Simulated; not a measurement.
# VH (Fm-3m): Grüneisen parameters

Wanted: mode Grüneisen parameters of VH (Fm-3m).

Main program and level: unnamed code; DFT LDA, scalar-relativistic, plane waves, norm-conserving pseudopotentials.

## Step 1: Starting point

The structure is cubic, space group Fm-3m (No. 225). Conventional cell: a = 3.869 Å, b = 3.869 Å, c = 3.869 Å, α = 90.00°, β = 90.00°, γ = 90.00°. Nearest to V lie 6 H at 1.93 Å. Nearest to H lie 6 V at 1.93 Å. Farther neighbours are not listed.

## Step 2: Response at finite wavevector

The cell comes from relaxations at this level that are not shown. Stability and thermal properties need the whole zone. Linear response on a 4×4×4 q mesh gives force constants as far as a supercell of that size would.

The input, input.yaml:

```yaml
crystal:
  lattice:
    - [0.0, 1.9342684163, 1.9342684163]
    - [1.9342684163, 0.0, 1.9342684163]
    - [1.9342684163, 1.9342684163, 0.0]
  atoms:
    - { symbol: V, position: [0.0, 0.0, 0.0] }
    - { symbol: H, position: [0.5, 0.5, 0.5] }
kpoints:
  mp_grid: { grid: [16, 16, 16] }
hamiltonian:
  xc: lda
  pseudopotentials: { kind: nc }
scf:
  occupations: { method: methfessel_paxton, width: 0.15 }
output:
  eigenvalues: true
phonons:
  method: dfpt
  qmesh: [4, 4, 4]
  temperatures: { t_max: 1000, t_step: 50 }
  qpath:
    path:
      - [[0.0, 0.0, 0.0], [0.5, 0.0, 0.5], [0.625, 0.25, 0.625]]
      - [[0.375, 0.375, 0.75], [0.0, 0.0, 0.0], [0.5, 0.5, 0.5], [0.5, 0.25, 0.75], [0.5, 0.0, 0.5]]
    npoints: 10
```

Started as:

```bash
> dft run input.yaml --threads 4 --pin off --max-ram 7168MiB --backend cpu --events-out ev --progress --plain --runs-dir out
```

What it wrote:

```text
Engine: dft, aarch64-unknown-linux-gnu
Pseudopotentials: kind: nc
Pseudopotential: V, nc, valence charge 13, recommended cutoff 1142.878222 eV (normal), V.nc.paw (PseudoDojo's, or run here from an input of PseudoDojo's: the run reads no file of this project's for it)
Pseudopotential: H, nc, valence charge 1, recommended cutoff 1006.821291 eV (normal), H.nc.paw (PseudoDojo's, or run here from an input of PseudoDojo's: the run reads no file of this project's for it)
Functional definition: SPW92
  exchange = slater_x
  correlation = pw_c
Crystal: 2 atoms, lattice volume = 14.474 Å³
Basis set: ecut = 1142.878222 eV, 1243 PW (Γ), exchange–correlation on 64×64×64 points (8 copies of the dense FFT grid, shifted against one another)
Bands: 11, of which v1, the nominal top of the filled ones, is band 7 counted from 1 (6 counted from 0)
Symmetry: 48 space group operations
k-points: 145 of 4096
Non-local potential: V, projectors of the file, l = 0: 2, l = 1: 2, l = 2: 2
Non-local potential: H, projectors of the file, l = 0: 2, l = 1: 1
Initial density: superposition of atomic densities (chi_scale 0.1, normalization cell, long waves kept (reshape's long-wave potential 0.00 eV rms))
Initial wavefunctions: pseudopotential atomic-orbital guess
Functional: x = slater, c = lda
SCF iter   1: F=—  HF=-2023.726195 eV  |F-HF|=—  |Δ(HF+E_count)|=         —  Δρ=1.15e-1  dr2=1.45e0  ethr=3.10e-3  ⟨swp⟩=5.8  Hψ=9816  notcnv=0
preconditioner: auto → none  [metal: Δε(μ)=0.033 eV  Ē_g=7.581 eV  σ=0.150 eV  W_gap=0.18  n_scr=0 (ndim 8)  ℏωp=23.9 eV  f_vac=0.000  D(μ)=1.11/eV (n_scr^D=14)]
SCF iter   2: F=—  HF=-2023.338554 eV  |F-HF|=—  |Δ(HF+E_count)|=   3.88e-1  S|Δr|=    0.00e0  Δρ=5.67e-2  dr2=2.25e-1  ethr=3.10e-3  ⟨swp⟩=3.4  Hψ=5087  notcnv=0  defer=2
SCF iter   3: F=—  HF=-2023.272112 eV  |F-HF|=—  |Δ(HF+E_count)|=   6.64e-2  S|Δr|=    0.00e0  Δρ=2.11e-2  dr2=1.09e-2  ethr=1.61e-3  ⟨swp⟩=3.2  Hψ=3739  notcnv=0  defer=7
SCF iter   4: F=—  HF=-2023.270007 eV  |F-HF|=—  |Δ(HF+E_count)|=   2.11e-3  S|Δr|=    0.00e0  Δρ=2.26e-3  dr2=1.71e-4  ethr=7.78e-5  ⟨swp⟩=2.4  Hψ=2417  notcnv=0  defer=7
SCF iter   5: F=—  HF=-2023.269962 eV  |F-HF|=—  |Δ(HF+E_count)|=   4.46e-5  S|Δr|=    0.00e0  Δρ=2.25e-4  dr2=6.42e-6  ethr=1.22e-6  ⟨swp⟩=3.1  Hψ=2804  notcnv=0  defer=7
SCF iter   6: F=—  HF=-2023.269960 eV  |F-HF|=—  |Δ(HF+E_count)|=   2.45e-6  S|Δr|=    0.00e0  Δρ=2.70e-5  dr2=5.83e-8  ethr=4.59e-8  ⟨swp⟩=2.9  Hψ=2506  notcnv=0  defer=7
SCF iter   7: F=—  HF=-2023.269960 eV  |F-HF|=—  |Δ(HF+E_count)|=   4.47e-7  S|Δr|=    0.00e0  Δρ=4.36e-6  dr2=9.14e-10  ethr=4.16e-10  ⟨swp⟩=2.9  Hψ=2842  notcnv=0  defer=7
SCF iter   8: F=—  HF=-2023.269960 eV  |F-HF|=—  |Δ(HF+E_count)|=  4.04e-10  S|Δr|=    0.00e0  Δρ=6.63e-7  dr2=4.60e-11  ethr=6.53e-12  ⟨swp⟩=3.2  Hψ=2852  notcnv=0  defer=7
SCF iter   9: F=-2023.269960 eV  HF=-2023.269960 eV  |F-HF|=4.55e-13  |Δ(HF+E_count)|=  1.39e-11  S|Δr|=    0.00e0  Δρ=1.78e-8  dr2=2.26e-14  ethr=1.00e-12  ⟨swp⟩=9.5  Hψ=9499  notcnv=0
SCF 1 converged in 9 iterations: F = -2023.269960 eV  dr2 = 2.26e-14
Initial density: read from a saved state, or passed on in memory by an earlier SCF of this step, an earlier step, the calling program or the single point that the run made first
iter 1 solved again at ethr=2.40e-9 eV; its pass at ethr=3.10e-3 eV (dr2=3.36e-7 eV) is discarded
SCF iter   1: F=—  HF=-2023.269961 eV  |F-HF|=—  |Δ(HF+E_count)|=         —  Δρ=2.36e-7  dr2=4.80e-12  ethr=2.40e-9  ⟨swp⟩=6.8  Hψ=17655  notcnv=0
preconditioner: auto → none  [metal: Δε(μ)=0.009 eV  Ē_g=7.026 eV  σ=0.150 eV  W_gap=0.05  n_scr=0 (ndim 8)  ℏωp=23.9 eV  f_vac=0.000  D(μ)=1.81/eV (n_scr^D=26)]
SCF iter   2: F=-2023.269960 eV  HF=-2023.269960 eV  |F-HF|=6.37e-12  |Δ(HF+E_count)|=   2.33e-7  S|Δr|=    0.00e0  Δρ=2.69e-7  dr2=7.41e-12  ethr=1.00e-12  ⟨swp⟩=8.0  Hψ=7651  notcnv=0
SCF 2 converged in 2 iterations: F = -2023.269960 eV  dr2 = 7.41e-12
phonons: the bands overlap, so this run is a metal and interpolates without the dipole-dipole term. If the crystal is really an insulator or semiconductor, its LO-TO splitting is missing
NSCF: frozen V_eff on 145 k-points
NSCF: frozen V_eff on 349 k-points
DFPT response loops at q = (0, 0, 0) (fractional): preconditioner auto → Kerker (q_TF=auto, 2.713 Å⁻¹) (partly filled bands, converged f_vac=0.000); β = 1.00, the filter's whole step (`scf.mixing.beta` (0.50) is not read by the response loops under this deck's `scf.mixing.preconditioner`; to damp them name `kerker` or `kerker_dos`, under which they read `scf.mixing.beta`, and type it under 1.00, their step now; both keys bind the ground state too); Broyden in place of MSR1
NSCF: frozen V_eff on 4352 k-points
DFPT response loops at q = (0, 0, 0.25) (fractional): mixed as the last ones told, above
NSCF: frozen V_eff on 2196 k-points
DFPT response loops at q = (0, 0, -0.5) (fractional): mixed as the last ones told, above
NSCF: frozen V_eff on 2320 k-points
DFPT response loops at q = (0, 0.25, 0.25) (fractional): mixed as the last ones told, above
NSCF: frozen V_eff on 8192 k-points
DFPT response loops at q = (0, 0.25, -0.5) (fractional): mixed as the last ones told, above
phonons.qmesh, q = [0.0000, 0.2500, -0.5000]: its response loops start from zero, take more passes and end by a threshold: the memory limit or budget leaves too little room for the subspace of the ground state's own states beside the solves, or none could be made (phonons.method)
NSCF: frozen V_eff on 4352 k-points
DFPT response loops at q = (0, 0.25, -0.25) (fractional): mixed as the last ones told, above
NSCF: frozen V_eff on 1242 k-points
DFPT response loops at q = (0, -0.5, -0.5) (fractional): mixed as the last ones told, above
NSCF: frozen V_eff on 2320 k-points
DFPT response loops at q = (0.25, -0.5, -0.25) (fractional): mixed as the last ones told, above
SCF converged after 9 iterations
Stability not checked: this state was not tested for a lower state beside it, because cold or Methfessel-Paxton smearing, or corrected tetrahedra, fill the levels in a way that the test cannot read (fill_not_monotonic; see scf.lower_state_search)
Free energy (F): -2023.269960 eV
Harris-Foulkes:  -2023.269960 eV  (|F-HF|=4.55e-13)
Internal energy: -2023.268528 eV  (E = F + TS)
E sigma→0 (E₀):  -2023.269602 eV
Entropy (-TS):   -0.001433 eV (-0.716 meV/atom)
Fermi energy:    16.813608 eV
--- Per-component energies (eV) ---
  E_band       = -136.830004
  E_kinetic    = 847.052525
  E_local      = -1444.889928  (includes V_loc(G=0)·N_el)
  E_nonlocal   = 6.130844
  E_hartree    = 391.457979
  E_xc         = -319.679991
  E_vxc        = -328.039397  (∫ρ·V_xc dr)
  E_ewald      = -1503.339956
  E_smearing   = -0.001433  (= −TS)
  E_closure    = 0.000000  (closes the sum)
  Σ components = -2023.269960   (vs F -2023.269960, Δ=0.00e0)
--- Band table (eV; the first three rows and the last of 145) ---
  k-point 0: bands = [... 3 lower, -20.4102, 6.1383, 16.7240, 16.7240, 16.7240, 18.2801, 18.2801, 30.1726]
  k-point 1: bands = [... 3 lower, -20.4139, 6.2680, 16.6375, 16.7732, 16.7732, 18.2384, 18.2384, 29.5102]
  k-point 2: bands = [... 3 lower, -20.4245, 6.6481, 16.3880, 16.8864, 16.8864, 18.1563, 18.1563, 28.1611]
  k-point 144: bands = [... 3 lower, -20.7050, 9.9225, 15.3549, 15.3549, 17.6748, 19.9887, 23.1721, 24.7599]
--- Phonons (Γ-DFPT): 2 representative perturbations + reference (Σ response iterations 5) ---
  ASR residual: 2.924e-5 → 0.000e0 eV/Å²; symmetrization residual: 3.544e-7 eV/Å²
  ASR residual per site (eV/Å²): 2.92e-5 4.36e-6
  Γ frequencies (cm⁻¹): 0.00 0.00 0.00 1067.73 1067.73 1067.73
--- Phonons (arbitrary-q DFPT): 8 irreducible q on the 4×4×4 mesh ---
  q = [0.0000, 0.0000, 0.0000] (star 1, of the zone-centre solve; hermiticity 1.71e-7, symmetrization 1.01e-14): -0.00 -0.00 0.00 1067.73 1067.73 1067.73
  q = [0.0000, 0.0000, 0.2500] (star 8, 2 solved perturbations on 2176 of 4096 k-point pairs; hermiticity 5.81e-9, symmetrization 2.37e-13, the responses' own estimated error 1.0e-5 eV/Å²): 75.13 75.13 232.18 1046.72 1046.72 1053.07
  q = [0.0000, 0.0000, -0.5000] (star 4, 2 solved perturbations on 1098 of 4096 k-point pairs; hermiticity 1.64e-9, symmetrization 7.96e-10, the responses' own estimated error 1.2e-5 eV/Å²): 106.29 106.29 378.61 1037.38 1037.38 1051.61
  q = [0.0000, 0.2500, 0.2500] (star 6, 4 solved perturbations in 3616 linear systems a pass and spin channel, the states on 1160 of 4096 k-point pairs; hermiticity 2.53e-8, symmetrization 3.32e-13, the responses' own estimated error 8.7e-6 eV/Å²): 82.22 82.22 204.90 1047.71 1047.71 1094.26
  q = [0.0000, 0.2500, -0.5000] (star 24, 4 solved perturbations in 12544 linear systems a pass and spin channel, the states on 4096 of 4096 k-point pairs; hermiticity 4.83e-7, symmetrization 4.57e-14): 159.33 164.36 297.10 1066.94 1070.57 1084.87
  q = [0.0000, 0.2500, -0.2500] (star 12, 4 solved perturbations in 6672 linear systems a pass and spin channel, the states on 2176 of 4096 k-point pairs; hermiticity 5.01e-9, symmetrization 1.06e-13, the responses' own estimated error 1.1e-5 eV/Å²): 120.98 185.31 305.29 1047.49 1066.22 1069.90
  q = [0.0000, -0.5000, -0.5000] (star 3, 4 solved perturbations in 1940 linear systems a pass and spin channel, the states on 621 of 4096 k-point pairs; hermiticity 9.43e-9, symmetrization 4.22e-9, the responses' own estimated error 1.0e-5 eV/Å²): 183.05 183.05 306.07 1086.01 1086.01 1128.29
  q = [0.2500, -0.5000, -0.2500] (star 6, 4 solved perturbations in 3498 linear systems a pass and spin channel, the states on 1160 of 4096 k-point pairs; hermiticity 5.97e-9, symmetrization 3.76e-10, the responses' own estimated error 1.2e-5 eV/Å²): 214.26 232.41 232.41 1083.91 1083.91 1092.82
  sum rule: each row above includes the acoustic sum rule's correction from the zone centre's row sums; it moved no ω² by more than (1.08 cm⁻¹)²
  mesh force constants: q→R imaginary residual 2.34e-18; ASR residual 2.924e-5 → 0.000e0 eV/Å²; symmetrization residual 8.882e-15 eV/Å²
  interpolated dispersion: 62 rows × 6 modes
  density of states and harmonic sums: on the 28×28×28 q-mesh, interpolated from the force constants of a 4×4×4 supercell (no non-analytic term)
  largest difference from the sums on the solved wave vectors: F 1.57e-2 eV, S 1.98e-5 and C_V 4.41e-6 eV/K
  zero-point energy: 0.233449 eV/cell   skipped modes (ω ≤ 0): 3   left out of the sums: 2.28e-5 of the cell's modes: C_V's classical limit lies that fraction below 3 k_B per atom; for a crystal, a wire or a layer, F and S can be off by more, and a phonons.interpolated_qmesh denser along its periods is the remedy for the sampling
```

It took 7.2 min on 4 threads of Arm Neoverse V2, shared host; peak memory 4.4 GiB.

Reading the cycles: dr2 is the Hartree energy of the density residual (eV), the measure of convergence; HF is the Harris–Foulkes estimate of the energy, which meets the free energy F at convergence.

This run has no spin polarisation, although V can carry a moment.

This step gave:

- volume per atom: 7.237 Å³
- gap on the k-mesh: 0 eV
- sum-rule residual before enforcement: 2.92e-5 eV/Å²
- lowest frequency on the path: 0 cm⁻¹
- point group: m-3m
- highest frequency on the path or at a solved wavevector: 1128 cm⁻¹
- mean frequency: 627.6 cm⁻¹
- Debye temperature (second moment): 1428 K
- logarithmic mean frequency: 421.9 cm⁻¹
- highest optical mode at the zone centre (no LO-TO term): 1068 cm⁻¹
- lowest optical zone-centre mode: 1068 cm⁻¹
- lowest mode on the q mesh (acoustic modes at Γ apart): 75.13 cm⁻¹
- zero-point energy per atom: 116.7 meV
- heat capacity at 300 K: 13.52 J/(mol atoms K)
- vibrational entropy at 300 K: 16.21 J/(mol atoms K)
- edges of the widest gap between branches, on path and mesh: 378.6, 1037 cm⁻¹

Frequencies (cm⁻¹) solved at each irreducible wavevector; negative means imaginary. Frequencies by wavevector, by row:

```tsv
q in reciprocal lattice units	star	mode 1	mode 2	mode 3	mode 4	mode 5	mode 6
0 0 0	1	0	0	0	1068	1068	1068
0 0 0.25	8	75.1	75.1	232.2	1047	1047	1053
0 0 -0.5	4	106.3	106.3	378.6	1037	1037	1052
0 0.25 0.25	6	82.2	82.2	204.9	1048	1048	1094
0 0.25 -0.5	24	159.3	164.4	297.1	1067	1071	1085
0 0.25 -0.25	12	121	185.3	305.3	1048	1066	1070
0 -0.5 -0.5	3	183.1	183.1	306.1	1086	1086	1128
0.25 -0.5 -0.25	6	214.3	232.4	232.4	1084	1084	1093
```

Symmetry leaves 8 wavevectors to solve. The lowest mode among them, the acoustic zeros apart, lies at q = (0, 0, 0.25) and is real, 75.1 cm⁻¹.

## Step 3: Relaxing at another volume, volume ratio 0.97

The volume is scaled by 0.97 and held; symmetry leaves nothing to relax, so this is a single point. The modes can then be followed against volume.

input.yaml, the sections that differ from step 2:

```yaml
crystal:
  lattice:
    - [0.0, 1.9147290156, 1.9147290156]
    - [1.9147290156, 0.0, 1.9147290156]
    - [1.9147290156, 1.9147290156, 0.0]
  atoms:
    - { symbol: V, position: [0.0, 0.0, 0.0] }
    - { symbol: H, position: [0.5, 0.5, 0.5] }
output:
  forces: true
  stress: true
  eigenvalues: true
  write_density: true
  write_potential: true
  elf: true
  volumetric_format: npy
# kpoints, hamiltonian, scf: as in step 2
# phonons: removed
```

What it wrote:

```text
[...]
Crystal: 2 atoms, lattice volume = 14.040 Å³
Basis set: ecut = 1142.878222 eV, 1243 PW (Γ)
Bands: 11, of which v1, the nominal top of the filled ones, is band 7 counted from 1 (6 counted from 0)
Symmetry: 48 space group operations
[...]
k-points: 145 of 4096
[...]
--- Band table (eV; the first three rows and the last of 145) ---
  k-point 0: bands = [... 3 lower, -19.7428, 6.5797, 17.3113, 17.3113, 17.3113, 18.9398, 18.9398, 31.1164]
  k-point 1: bands = [... 3 lower, -19.7469, 6.7133, 17.2209, 17.3625, 17.3625, 18.8957, 18.8957, 30.4219]
  k-point 2: bands = [... 3 lower, -19.7585, 7.1044, 16.9611, 17.4806, 17.4806, 18.8088, 18.8088, 29.0283]
  k-point 144: bands = [... 3 lower, -20.0683, 10.3496, 15.9117, 15.9117, 18.3068, 20.7212, 24.0153, 25.6297]
[key lines of the parts left out:]
SCF converged after 7 iterations
Free energy (F): -2023.260319 eV
Fermi energy:    17.413448 eV
P = ⅓ Tr σ = 7.2924 GPa (72.924 kbar)
```

It took 1.8 s on 4 threads; peak memory 0.33 GiB; 6.8 s of CPU time.

This step gave:

```
pressure        : 7.292 GPa
volume per atom : 7.020 Å³
```

Electrostatic potential energy in the ac plane of the conventional cell at fractional y = 0.000, with atoms of V and H within 0.2 Å of it. With pseudopotentials it is smooth inside the atoms' cores, unlike the true potential.

Ten even steps from '_' (-175 eV) to '@' (16 eV), each cell a mean:
```
__--##@@@@@@@@%%@@@@@@%%**::
++##%%@@@@@@@@@@@@@@@@@@%%**
%%@@@@@@@@@@@@@@@@@@@@@@@@%%
@@@@@@@@@@@@@@@@@@@@@@@@@@@@
@@@@@@@@@@%%####%%@@@@@@@@@@
@@@@@@@@@@##--::++%%@@@@@@@@
##@@@@@@%%++____::##@@@@@@%%
%%@@@@@@%%**::__--##@@@@@@@@
@@@@@@@@@@%%**++##%%@@@@@@@@
@@@@@@@@@@@@%%%%@@@@@@@@@@@@
@@@@@@@@@@@@@@@@@@@@@@@@@@@@
##%%@@@@@@@@@@@@@@@@@@@@%%##
::++%%@@@@@@@@@@@@@@@@@@##--
__::##@@@@@@%%##@@@@@@%%++__
```
Columns run along a (3.8 Å; values clipped at the 3rd and 97th percentile), rows up along c (3.8 Å), edges of the conventional cell, whose origin can differ from the input's. Atoms in or near the plane, at fractional coordinates: V at (0.00, 0.00), V at (0.50, 0.50), H at (0.50, 0.00), H at (0.00, 0.50).

Valence density in the ac plane of the conventional cell at fractional y = 0.000, with atoms of V and H within 0.2 Å of it. It is the smooth field of the valence electrons, not physical close to the nuclei.

Ten even steps from '_' (0.29 × 1e0 e/Å³) to '@' (9.85 × 1e0 e/Å³), each cell a mean:
```
@@%%::__________________++@@
**==..__________________::++
..__________________________
____________________________
__________..::--::__________
__________==%%@@##::________
..______..**@@++@@--________
__________++@@@@%%::________
__________::++**==..________
______________..____________
____________________________
--::____________________..::
@@##::__________________==%%
++@@--________..______..**@@
```
Columns run along a (3.8 Å), rows up along c (3.8 Å), edges of the conventional cell, whose origin can differ from the input's. Atoms in or near the plane, at fractional coordinates: V at (0.00, 0.00), V at (0.50, 0.50), H at (0.50, 0.00), H at (0.00, 0.50).

ELF in the ac plane of the conventional cell at fractional y = 0.000, with atoms of V and H within 0.2 Å of it. It is the smooth field of the valence electrons, not physical close to the nuclei.

Ten even steps from '_' (0.16) to '@' (0.98), each cell a mean:
```
--**++__..**@@@@%%==__::**++
****--__..==****++::__..==**
::..____..............__..::
______..______________..____
==--::____--++++==::__..::==
%%##--__..****++**==__..++%%
@@%%==__::**--__++++__..**@@
@@%%==__::**++--**++__..**@@
**++::__..==******--__..==**
........__..::::..____......
________..__________..______
++==::__..::====--::____--++
++**==__..++%%%%##--__..****
__++++__..**@@@@%%==__::**--
```
Columns run along a (3.8 Å), rows up along c (3.8 Å), edges of the conventional cell, whose origin can differ from the input's. Atoms in or near the plane, at fractional coordinates: V at (0.00, 0.00), V at (0.50, 0.50), H at (0.50, 0.00), H at (0.00, 0.50).

(Part 1 of 2 ends here.)

[Logs are printed without paths, hosts, clocks, repeated set-up lines and the standing remarks that a program may print on its own settings, such as how far it seeks lower states.]

[Hosts, paths, dates, database ids (printed as entryN), source tags and the programs' standing remarks are cut or masked in the printed files.]
